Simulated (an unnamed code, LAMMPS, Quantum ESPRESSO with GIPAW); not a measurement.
# 27Al and 11B NMR of a model of aluminoborate glass

Wanted: shifts and quadrupolar couplings for each kind of site, and the spectra that follow. The system is an aluminoborate glass of 35 atoms, Al2B8Ca2Li4O19. Measured values for like units in real glasses exist for 11B in B[4]; they stand at the end.

**1. Melt and quench**

A glass has no crystal structure to start from, so one is made by melting and cooling.

4 B2O3, 1 Al2O3, 2 CaO and 2 Li2O are placed at random in a cube, melted at 2600 K and cooled at 20 K/ps under a pair potential with partial charges, then annealed from 600 K and put through a short minimisation. The parameters are a working set for making starting structures, not a validated force field for this composition.

Contents of glass.data:

```
glass

35 atoms
5 atom types

0 7.2558 xlo xhi
0 7.2558 ylo yhi
0 7.2558 zlo zhi

Masses

1 10.810 # B
2 26.982 # Al
3 40.078 # Ca
4 6.940 # Li
5 15.999 # O

Atoms # charge

1 1 1.4175 0.4179 6.9503 4.1020
2 1 1.4175 1.4760 3.3310 4.0895
3 1 1.4175 1.3390 0.9811 2.9530
4 1 1.4175 3.1428 2.7942 6.9025
5 1 1.4175 7.2395 1.9438 5.0331
6 1 1.4175 4.4011 1.2009 2.2635
7 1 1.4175 2.4323 6.7393 4.2120
8 1 1.4175 1.6437 5.0476 6.9400
9 2 1.4175 3.4366 1.0148 0.2587
10 2 1.4175 3.7386 4.9527 5.9267
11 3 0.9450 4.4991 4.3798 3.3386
12 3 0.9450 6.7684 3.3080 0.6171
13 4 0.4725 5.5736 5.6955 4.3250
14 4 0.4725 7.1135 5.6086 6.8456
15 4 0.4725 7.0876 4.7597 2.9272
16 4 0.4725 3.7870 7.0380 5.4732
17 5 -0.9450 6.1120 5.8468 1.0950
18 5 -0.9450 5.3214 2.6486 6.9024
19 5 -0.9450 2.1973 3.0699 1.1616
20 5 -0.9450 5.2396 4.4026 0.5166
21 5 -0.9450 0.1886 0.5596 1.6598
22 5 -0.9450 4.0748 7.0975 3.5681
23 5 -0.9450 3.5558 2.2195 4.4530
24 5 -0.9450 5.8286 3.1295 4.5011
[... 8 lines left out ...]
33 5 -0.9450 0.3788 1.3962 6.8587
34 5 -0.9450 5.4271 1.2910 3.8169
35 5 -0.9450 3.0164 6.6360 7.0096
```

Contents of in.glass:

```
units metal
atom_style charge
boundary p p p
read_data glass.data
pair_style hybrid/overlay coul/dsf 0.25 8.0 buck 7.0 pedone 4.0
pair_coeff * * coul/dsf
pair_coeff 1 1 buck 484.4 0.35 0.0 # B-B
pair_coeff 1 1 pedone 0.0 1.0 1.0 20.0 # short-range wall
pair_coeff 1 2 pedone 0.0 1.0 1.0 20.0 # short-range wall
pair_coeff 1 3 pedone 0.0 1.0 1.0 20.0 # short-range wall
pair_coeff 1 4 pedone 0.0 1.0 1.0 20.0 # short-range wall
pair_coeff 1 5 buck 206941.81 0.124 35.0018 # B-O
pair_coeff 1 5 pedone 0.0 1.0 1.0 0.3 # short-range wall
pair_coeff 2 2 pedone 0.0 1.0 1.0 20.0 # short-range wall
pair_coeff 2 3 pedone 0.0 1.0 1.0 20.0 # short-range wall
pair_coeff 2 4 pedone 0.0 1.0 1.0 20.0 # short-range wall
pair_coeff 2 5 buck 28538.42 0.172 34.5778 # Al-O
pair_coeff 2 5 pedone 0.0 1.0 1.0 0.3 # short-range wall
pair_coeff 3 3 pedone 0.0 1.0 1.0 20.0 # short-range wall
pair_coeff 3 4 pedone 0.0 1.0 1.0 20.0 # short-range wall
pair_coeff 3 5 buck 155667.7 0.178 42.2597 # Ca-O
pair_coeff 3 5 pedone 0.0 1.0 1.0 0.3 # short-range wall
pair_coeff 4 4 pedone 0.0 1.0 1.0 20.0 # short-range wall
pair_coeff 4 5 buck 41051.94 0.151 0.0 # Li-O
pair_coeff 4 5 pedone 0.0 1.0 1.0 0.3 # short-range wall
pair_coeff 5 5 buck 9022.79 0.265 85.0921 # O-O
pair_coeff 5 5 pedone 0.0 1.0 1.0 30.0 # short-range wall
neigh_modify every 1 delay 0 check yes one 4000
minimize 1e-6 1e-6 300 3000
reset_timestep 0
timestep 0.001
velocity all create 2600 135 mom yes rot yes
thermo_style custom step temp pe press vol density
thermo 5000
fix 1 all nvt temp 2600 2600 0.1
run 20000
unfix 1
timestep 0.002
thermo 4791
dump 1 all custom 11500 quench.dump id type xs ys zs
dump_modify 1 sort id
fix 2 all nvt temp 2600 300 0.1
run 57500
unfix 2
undump 1
thermo 2500
fix 3 all nvt temp 600 300 0.1
run 15000
unfix 3

minimize 1e-10 1e-8 2000 20000
write_dump all custom final.dump id type xs ys zs modify sort id
```

On the command line:

```bash
> lmp -in in.glass -log none -nocite
```

Numbers of over 12 decimals in the logs are rounded to 6 here.

Log:

```text
LAMMPS
  orthogonal box = (0 0 0) to (7.2558 7.2558 7.2558)
  35 atoms
   Step          Temp          E_pair         E_mol          TotEng         Press
         0   0             -34.534293      0             -34.534293      1033566.2
       147   0             -316.39002      0             -316.39002     -56395.027
147 steps with 35 atoms
Minimization stats:
  Stopping criterion = linesearch alpha is zero
  Energy initial, next-to-last, final =
     -34.534293  -316.390017748954  -316.390017748954
   Step          Temp          PotEng         Press          Volume        Density
         0   2600          -316.39002     -24444.348      381.99344      2.4010457
      5000   2286.8281     -306.42714      34855.425      381.99344      2.4010457
     10000   2378.7563     -302.61876      54245.944      381.99344      2.4010457
     15000   2816.639      -302.96579      105650.46      381.99344      2.4010457
     20000   2819.9049     -304.26943      50350.817      381.99344      2.4010457
20000 steps with 35 atoms
   Step          Temp          PotEng         Press          Volume        Density
     20000   2819.9049     -304.26943      50350.817      381.99344      2.4010457
     23955   1898.6448     -305.97336      74665.843      381.99344      2.4010457
     28746   2202.3526     -306.3177      -12461.677      381.99344      2.4010457
     33537   2120.0984     -305.77122      15278.86       381.99344      2.4010457
     38328   1904.9724     -310.91646      54891.41       381.99344      2.4010457
     43119   1680.0994     -311.11547     -25088.2        381.99344      2.4010457
     47910   1567.9728     -312.24996      62356.988      381.99344      2.4010457
     52701   1044.7659     -314.8433      -12626.114      381.99344      2.4010457
     57492   1602.912      -313.90089     -2667.5887      381.99344      2.4010457
     62283   831.48874     -315.34486     -33258.379      381.99344      2.4010457
     67074   732.00435     -317.4151      -16656.559      381.99344      2.4010457
     71865   512.13546     -317.31528     -9844.9217      381.99344      2.4010457
     76656   311.79055     -318.73322     -4796.9599      381.99344      2.4010457
     77500   316.67798     -318.76473     -42064.405      381.99344      2.4010457
57500 steps with 35 atoms
   Step          Temp          PotEng         Press          Volume        Density
     77500   316.67798     -318.76473     -42064.405      381.99344      2.4010457
     80000   474.15483     -317.30387     -35096.467      381.99344      2.4010457
     82500   354.09438     -317.71111      30565.758      381.99344      2.4010457
     85000   391.12195     -318.2432      -26099.282      381.99344      2.4010457
     87500   327.98824     -318.12242     -13311.656      381.99344      2.4010457
     90000   398.40581     -318.68329     -25759.548      381.99344      2.4010457
     92500   290.86488     -319.03046     -15831.408      381.99344      2.4010457
15000 steps with 35 atoms
   Step          Temp          PotEng         Press          Volume        Density
     92500   290.86488     -319.03046     -15831.408      381.99344      2.4010457
     92547   290.86488     -320.2678      -21388.423      381.99344      2.4010457
47 steps with 35 atoms
Minimization stats:
  Stopping criterion = linesearch alpha is zero
  Energy initial, next-to-last, final =
     -319.030462823659  -320.267800668964  -320.267800668964
```

**2. Relaxing the model**

Shieldings move by ppm for hundredths of an ångström, so the atoms must first be relaxed by DFT. The cell keeps its cubic shape and may change its volume.

This step: DFT, PBE, plane-wave PAW, default files, scalar-relativistic, relaxation (unnamed code).

Contents of input.yaml:

```yaml
crystal:
  lattice:
    - [7.2558, 0.0, 0.0]
    - [0.0, 7.2558, 0.0]
    - [0.0, 0.0, 7.2558]
  atoms:
    - { symbol: Al, position: [0.92387, 0.428746, 0.42825] }
    - { symbol: Al, position: [0.696234, 0.959345, 0.905951] }
    - { symbol: B, position: [0.385735, 0.704803, 0.785789] }
    - { symbol: B, position: [0.049946, 0.754316, 0.953773] }
    - { symbol: B, position: [0.014952, 0.811416, 0.336416] }
    - { symbol: B, position: [0.597351, 0.923098, 0.299774] }
    - { symbol: B, position: [0.303163, 0.405821, 0.547937] }
    - { symbol: B, position: [0.467655, 0.566233, 0.245295] }
    - { symbol: B, position: [0.60557, 0.183692, 0.580473] }
    - { symbol: B, position: [0.046859, 0.390168, 0.042725] }
    - { symbol: Ca, position: [0.148955, 0.078876, 0.723487] }
    - { symbol: Ca, position: [0.711384, 0.49473, 0.799764] }
    - { symbol: Li, position: [0.435127, 0.291809, 0.922075] }
    - { symbol: Li, position: [0.683339, 0.2705, 0.216776] }
    - { symbol: Li, position: [0.144867, 0.134845, 0.241219] }
    - { symbol: Li, position: [0.830896, 0.869777, 0.594371] }
    - { symbol: O, position: [0.950246, 0.348811, 0.203482] }
    - { symbol: O, position: [0.652199, 0.008, 0.136475] }
    - { symbol: O, position: [0.373303, 0.543356, 0.682592] }
    - { symbol: O, position: [0.340533, 0.475724, 0.35851] }
    - { symbol: O, position: [0.664705, 0.156204, 0.771971] }
    - { symbol: O, position: [0.17976, 0.265928, 0.985033] }
    - { symbol: O, position: [0.054698, 0.967775, 0.438043] }
    - { symbol: O, position: [0.71505, 0.334926, 0.501889] }
    - { symbol: O, position: [0.62923, 0.014206, 0.466958] }
    - { symbol: O, position: [0.518956, 0.747494, 0.289364] }
    - { symbol: O, position: [0.004095, 0.552349, 0.947115] }
    - { symbol: O, position: [0.107178, 0.3724, 0.569582] }
    - { symbol: O, position: [0.914843, 0.669636, 0.418891] }
    - { symbol: O, position: [0.544291, 0.477732, 0.093296] }
    - { symbol: O, position: [0.408948, 0.234176, 0.579154] }
    - { symbol: O, position: [0.05969, 0.804111, 0.149963] }
    - { symbol: O, position: [0.555987, 0.786731, 0.815083] }
    - { symbol: O, position: [0.229077, 0.782991, 0.863831] }
    - { symbol: O, position: [0.91238, 0.865603, 0.8599] }
  symmetry: { detect: false }
kpoints:
  mp_grid: { grid: [1, 1, 1] }
scf:
  occupations: { method: fermi_dirac, width: 0.05 }
hamiltonian:
  xc: pbe
output:
  forces: true
  stress: true
relax:
  f_tol: 0.04
  max_steps: 100
  escape_saddle: false
  cell: { stress_tol: 0.6, fix: [shape] }
```

On the command line:

```bash
> dft run input.yaml --threads 4 --pin off --max-ram 8192MiB --backend cpu --events-out ev --progress --plain --runs-dir out
```

Log:

```text
Engine: dft, aarch64-unknown-linux-gnu
Pseudopotentials: kind: paw
Pseudopotential: Al, paw, valence charge 3, recommended cutoff 420 eV (normal), Al.paw
Pseudopotential: B, paw, valence charge 3, recommended cutoff 420 eV (normal), B.paw
Pseudopotential: Ca, paw, valence charge 10, recommended cutoff 420 eV (normal), Ca.paw
Pseudopotential: Li, paw, valence charge 3, recommended cutoff 420 eV (normal), Li.paw
Pseudopotential: O, paw, valence charge 6, recommended cutoff 420 eV (normal), O.paw
Functional definition: PBE
  parameter kappa = 0.804
  parameter beta = 0.066725
  exchange = pbe_x(kappa = kappa, mu = beta*pi^2/3)
  correlation = pbe_c(beta = beta)
Crystal: 35 atoms, lattice volume = 381.993 Å³
Basis set: ecut = 420 eV, 7497 PW (Γ), exchange–correlation on 100×100×100 points (8 copies of the dense FFT grid, shifted against one another)
Bands: 123, of which v1, the nominal top of the filled ones, is band 88 counted from 1 (87 counted from 0)
Symmetry: 1 space group operations
k-points: 1
Non-local potential: Al, projectors of the file, l = 0: 2, l = 1: 2, l = 2: 1
Non-local potential: B, projectors of the file, l = 0: 2, l = 1: 2, l = 2: 1
Non-local potential: Ca, projectors of the file, l = 0: 3, l = 1: 2, l = 2: 2
Non-local potential: Li, projectors of the file, l = 0: 3, l = 1: 2, l = 2: 1
Non-local potential: O, projectors of the file, l = 0: 2, l = 1: 2, l = 2: 1
PAW form: soft (Blöchl's): semilocal exchange-correlation on the pseudo side does not see the compensation charge
PAW one-centre angular grid: Al, 110 points (default); XC on 64 Gauss nodes
PAW one-centre angular grid: B, 110 points (default); XC on 64 Gauss nodes
PAW one-centre angular grid: Ca, 110 points (default); XC on 64 Gauss nodes
PAW one-centre angular grid: Li, 110 points (default); XC on 64 Gauss nodes
PAW one-centre angular grid: O, 110 points (default); XC on 64 Gauss nodes
Initial density: superposition of atomic densities (neutral atoms: chi_scale 0, normalization atom), corrected by the library's trained network
Initial wavefunctions: pseudopotential atomic-orbital guess
Functional: x = pbe(κ = 0.804, μ = 0.219515), c = pbe(β = 0.066725)
SCF iter   1: F=—  HF=-17595.041460 eV  |F-HF|=—  |Δ(HF+E_count)|=         —  Δρ=3.02e-3  dr2=3.10e-2  ethr=1.77e-3  ⟨swp⟩=8.0  Hψ=656  notcnv=0  defer=14
preconditioner: auto → Resta (q_TF=auto, 2.398 Å⁻¹)  ε∞=3.3  [insulator: Δε(μ)=4.147 eV  Ē_g=16.088 eV  σ=0.050 eV  W_gap=1.00  n_scr=80 (ndim 8)  ℏωp=24.3 eV  f_vac=0.095  D(μ)=0.00/eV (n_scr^D=0)  ε∞_Penn≈3.3]
SCF iter   2: F=—  HF=-17595.040627 eV  |F-HF|=—  |Δ(HF+E_count)|=   8.33e-4  Δρ=1.48e-3  dr2=7.05e-3  ethr=1.76e-5  ⟨swp⟩=2.0  Hψ=194  notcnv=0  defer=24
SCF iter   3: F=—  HF=-17595.042115 eV  |F-HF|=—  |Δ(HF+E_count)|=   1.49e-3  Δρ=5.83e-4  dr2=1.72e-3  ethr=4.01e-6  ⟨swp⟩=2.0  Hψ=150  notcnv=0  defer=24
SCF iter   4: F=—  HF=-17595.042266 eV  |F-HF|=—  |Δ(HF+E_count)|=   1.51e-4  Δρ=2.01e-4  dr2=1.86e-4  ethr=9.76e-7  ⟨swp⟩=2.0  Hψ=154  notcnv=0  defer=24
SCF iter   5: F=—  HF=-17595.042300 eV  |F-HF|=—  |Δ(HF+E_count)|=   3.42e-5  Δρ=9.80e-5  dr2=3.76e-5  ethr=1.05e-7  ⟨swp⟩=2.0  Hψ=157  notcnv=0  defer=24
SCF iter   6: F=—  HF=-17595.042089 eV  |F-HF|=—  |Δ(HF+E_count)|=   2.11e-4  Δρ=3.67e-5  dr2=4.04e-6  ethr=2.13e-8  ⟨swp⟩=2.0  Hψ=181  notcnv=0  defer=24
SCF iter   7: F=—  HF=-17595.042090 eV  |F-HF|=—  |Δ(HF+E_count)|=   1.45e-6  Δρ=1.21e-5  dr2=5.36e-7  ethr=2.29e-9  ⟨swp⟩=2.0  Hψ=165  notcnv=0  defer=24
SCF iter   8: F=—  HF=-17595.042091 eV  |F-HF|=—  |Δ(HF+E_count)|=   4.24e-7  Δρ=6.72e-6  dr2=1.45e-7  ethr=5.68e-11  ⟨swp⟩=4.0  Hψ=368  notcnv=0
SCF iter   9: F=-17595.042091 eV  HF=-17595.042091 eV  |F-HF|=9.46e-9  |Δ(HF+E_count)|=   2.48e-8  Δρ=1.62e-6  dr2=9.11e-9  ethr=5.68e-11  ⟨swp⟩=4.0  Hψ=352  notcnv=0
SCF 1 converged in 9 iterations: F = -17595.042091 eV  dr2 = 9.11e-9
[...]
Internal energy: -17596.720455 eV  (E = F + TS)
E sigma→0 (E₀):  -17596.720455 eV
Fermi energy:    6.083129 eV
--- Per-component energies (eV) ---
  E_band       = -1138.849736
  E_kinetic    = 4457.830038
  E_local      = -11006.877464  (includes V_loc(G=0)·N_el)
  E_nonlocal   = 1020.203674
  E_hartree    = 3925.295215
  E_xc         = -2060.976604
  E_vxc        = -2555.906030  (∫ρ·V_xc dr)
  E_paw        = -6383.010331  (= ΣΔE_a)
  E_vpaw       = -904.735288  (= ΣTr[D̂ρ^β])
  E_aug_tail   = 0.048426  (compensation charges beyond the density's cutoff)
  E_ewald      = -7549.233409
  E_smearing   = -0.000000  (= −TS)
  E_closure    = 0.000000  (closes the sum)
  Σ components = -17596.720455   (vs F -17596.720455, Δ=0.00e0)
--- Forces (eV/Å), atoms counted from 1 ---
  atom   1  Al    -0.01142688    -0.00587934     0.00561924
  atom   2  Al     0.00768946    -0.02223484    -0.03146149
  atom   3  B      0.01139145     0.01081287     0.00282629
  atom   4  B     -0.00502643     0.01273635    -0.00272513
  atom   5  B     -0.00357000     0.00882708    -0.01549344
  atom   6  B     -0.00074738    -0.00209270    -0.01634359
  atom   7  B     -0.00256284     0.00247396    -0.01603019
  atom   8  B      0.01028601    -0.00425658     0.00289919
  atom   9  B     -0.00270726    -0.01565777     0.00841493
  atom  10  B     -0.00863123    -0.01215796     0.00950919
  atom  11  Ca    -0.00100419    -0.00525963     0.00584564
  atom  12  Ca     0.00055513     0.00766223     0.00319097
  atom  13  Li    -0.00106460     0.00349104     0.00058018
  atom  14  Li     0.00557259     0.00032429     0.00251130
[...]
atom  31  O     -0.00463196     0.00010696     0.00245975
  atom  32  O      0.00379335    -0.01037211     0.00005633
  atom  33  O     -0.00533399     0.00713504     0.01903405
  atom  34  O      0.00443521    -0.00636505    -0.01320444
  atom  35  O     -0.01173885     0.00573216     0.00787637
  max |Σ_I F_I| component: 5.32e-5 eV/Å
--- Stress (GPa, compression-positive) ---
        3.239888       1.359782       0.321935
        1.359787      -0.540485      -1.741246
        0.321954      -1.741274      -3.119259
  P = ⅓ Tr σ = -0.1400 GPa (-1.400 kbar)
--- Relaxed structure (16 steps of the walk, 15 accepted, 1 SCFs on fresh bases) ---
  F+E_penalty+E_count = -17596.72045484 eV   max|allowed force component| = 3.146e-2 eV/Å   (the final SCF, on the basis selected at the relaxed cell)
  cell:  # Å, volume = 373.9452 Å³
    - [7.204480, 0, 0]
    - [0, 7.204480, 0]
    - [0, 0, 7.204480]
  atoms:
    - { symbol: Al, position: [0.946264, 0.424086, 0.422497] }
    - { symbol: Al, position: [0.664833, 0.964933, 0.911321] }
    - { symbol: B, position: [0.355266, 0.697105, 0.780956] }
    - { symbol: B, position: [0.029451, 0.734994, 0.950954] }
    - { symbol: B, position: [0.037890, 0.803429, 0.317301] }
    - { symbol: B, position: [0.606675, 0.934487, 0.315829] }
    - { symbol: B, position: [0.318743, 0.405743, 0.542890] }
    - { symbol: B, position: [0.481877, 0.585649, 0.265209] }
    - { symbol: B, position: [0.620530, 0.199228, 0.582843] }
    - { symbol: B, position: [0.042990, 0.365503, 0.045580] }
    - { symbol: Ca, position: [0.187163, 0.074798, 0.694045] }
    - { symbol: Ca, position: [0.707942, 0.525277, 0.812614] }
    - { symbol: Li, position: [0.394273, 0.357865, 0.952110] }
    - { symbol: Li, position: [0.670753, 0.281342, 0.229322] }
    - { symbol: Li, position: [0.121702, 0.086498, 0.197487] }
    - { symbol: Li, position: [0.864181, 0.859862, 0.571013] }
    - { symbol: O, position: [0.947695, 0.308551, 0.204537] }
    - { symbol: O, position: [0.619074, 0.025607, 0.146474] }
    - { symbol: O, position: [0.392114, 0.518880, 0.716636] }
    - { symbol: O, position: [0.342237, 0.502430, 0.367596] }
    - { symbol: O, position: [0.658477, 0.176753, 0.787486] }
    - { symbol: O, position: [0.170053, 0.244209, 0.976535] }
    - { symbol: O, position: [0.082984, 0.951264, 0.426674] }
    - { symbol: O, position: [0.729502, 0.359432, 0.516645] }
    - { symbol: O, position: [0.670748, 0.020948, 0.477545] }
    - { symbol: O, position: [0.538586, 0.758739, 0.332663] }
    - { symbol: O, position: [-0.010845, 0.532434, 0.963455] }
    - { symbol: O, position: [0.125128, 0.361178, 0.570432] }
    - { symbol: O, position: [0.931499, 0.664484, 0.395154] }
    - { symbol: O, position: [0.553297, 0.499562, 0.111112] }
    - { symbol: O, position: [0.422228, 0.227673, 0.553405] }
    - { symbol: O, position: [0.080604, 0.819249, 0.128713] }
    - { symbol: O, position: [0.506731, 0.807882, 0.808005] }
    - { symbol: O, position: [0.183429, 0.767532, 0.817827] }
    - { symbol: O, position: [0.867002, 0.828719, 0.862340] }
[key lines of the parts left out:]
SCF converged after 4 iterations
Free energy (F): -17596.720455 eV
```

Run time: 29 s. Hardware: 4 threads of Arm Neoverse V1, shared host; peak memory 0.5 GiB.

Relaxation path:

```tsv
step	energy less that of the first step (eV)	largest force component (eV/Å)	pressure (GPa)	volume (Å³)
1	0.0000	1.8189	-2.33	381.99
2	-1.0008	1.0696	-0.27	375.36
3	-1.3409	0.6350	0.65	372.47
4	-1.5183	0.5731	0.14	373.53
5	-1.5948	0.4958	-0.51	374.65
6	-1.5590	1.2857	0.46	373.34
7	-1.6861	0.1502	-0.22	374.84
8	-1.7149	0.1867	-0.05	373.82
9	-1.7238	0.1243	0.06	373.68
10	-1.7305	0.1005	0.11	373.66
11	-1.7340	0.0865	-0.02	373.92
12	-1.7359	0.0757	-0.08	373.95
13	-1.7378	0.0782	-0.04	373.93
14	-1.7392	0.0634	-0.03	373.74
15	-1.7403	0.0447	-0.01	373.92
16	-1.7409	0.0316	0.00	373.95
17*	-1.6784	0.0315	-0.14	373.95
```

Relaxation steps marked * repeat the geometry before them on a plane-wave basis chosen anew for their cell, so energy and pressure can jump there. Relaxation step 6 was tried and not accepted.

```tsv
cell as run	before	after	change
a (Å)	7.256	7.204	-0.7 %
b (Å)	7.256	7.204	-0.7 %
c (Å)	7.256	7.204	-0.7 %
volume (Å³/atom)	10.91	10.68	-2.1 %
```

The atoms that moved most (Å, as changes of fractional coordinates times the final cell):

```tsv
atom	dx	dy	dz	length
Li13	-0.294	0.476	0.216	0.600
Li15	-0.167	-0.348	-0.315	0.498
O34	-0.329	-0.111	-0.331	0.480
O35	-0.327	-0.266	0.018	0.422
O33	-0.355	0.152	-0.051	0.390
O26	0.141	0.081	0.312	0.352
Ca11	0.275	-0.029	-0.212	0.349
O19	0.136	-0.176	0.245	0.331
```

Final coordinates:

```xyz
35
Lattice="7.2045 0.0000 0.0000 0.0000 7.2045 0.0000 0.0000 0.0000 7.2045" Properties=species:S:1:pos:R:3 pbc="T T T"
Al    6.8173    3.0553    3.0439
Al    4.7898    6.9518    6.5656
B     2.5595    5.0223    5.6264
B     0.2122    5.2953    6.8511
B     0.2730    5.7883    2.2860
B     4.3708    6.7325    2.2754
B     2.2964    2.9232    3.9112
B     3.4717    4.2193    1.9107
B     4.4706    1.4353    4.1991
B     0.3097    2.6333    0.3284
Ca    1.3484    0.5389    5.0002
Ca    5.1004    3.7843    5.8545
Li    2.8405    2.5782    6.8595
Li    4.8324    2.0269    1.6521
Li    0.8768    0.6232    1.4228
Li    6.2260    6.1949    4.1139
O     6.8276    2.2229    1.4736
O     4.4601    0.1845    1.0553
O     2.8250    3.7383    5.1630
O     2.4656    3.6197    2.6483
O     4.7440    1.2734    5.6734
O     1.2251    1.7594    7.0354
O     0.5979    6.8534    3.0740
O     5.2557    2.5895    3.7222
O     4.8324    0.1509    3.4405
O     3.8802    5.4663    2.3967
O    -0.0781    3.8359    6.9412
O     0.9015    2.6021    4.1097
O     6.7110    4.7873    2.8469
O     3.9862    3.5991    0.8005
O     3.0419    1.6403    3.9870
O     0.5807    5.9023    0.9273
O     3.6507    5.8204    5.8213
O     1.3215    5.5297    5.8920
O     6.2463    5.9705    6.2127
```

[end of part 1 of 3]

[Banner, clock, file and message-heading lines were taken out of the pw.x and gipaw.x logs.]

[Logs are printed without paths, hosts, clocks, repeated set-up lines and the standing remarks that a program may print on its own settings, such as how far it seeks lower states.]

[Hosts, paths, dates, database ids (printed as entryN), source tags and the programs' standing remarks are cut or masked in the printed files.]

[Where a shifted k mesh is named, it is that of the shielding runs; field gradients and relaxations by the unnamed code can have run on the unshifted mesh.]

[This study's Quantum ESPRESSO runs used a patched development version (8.0dev).]
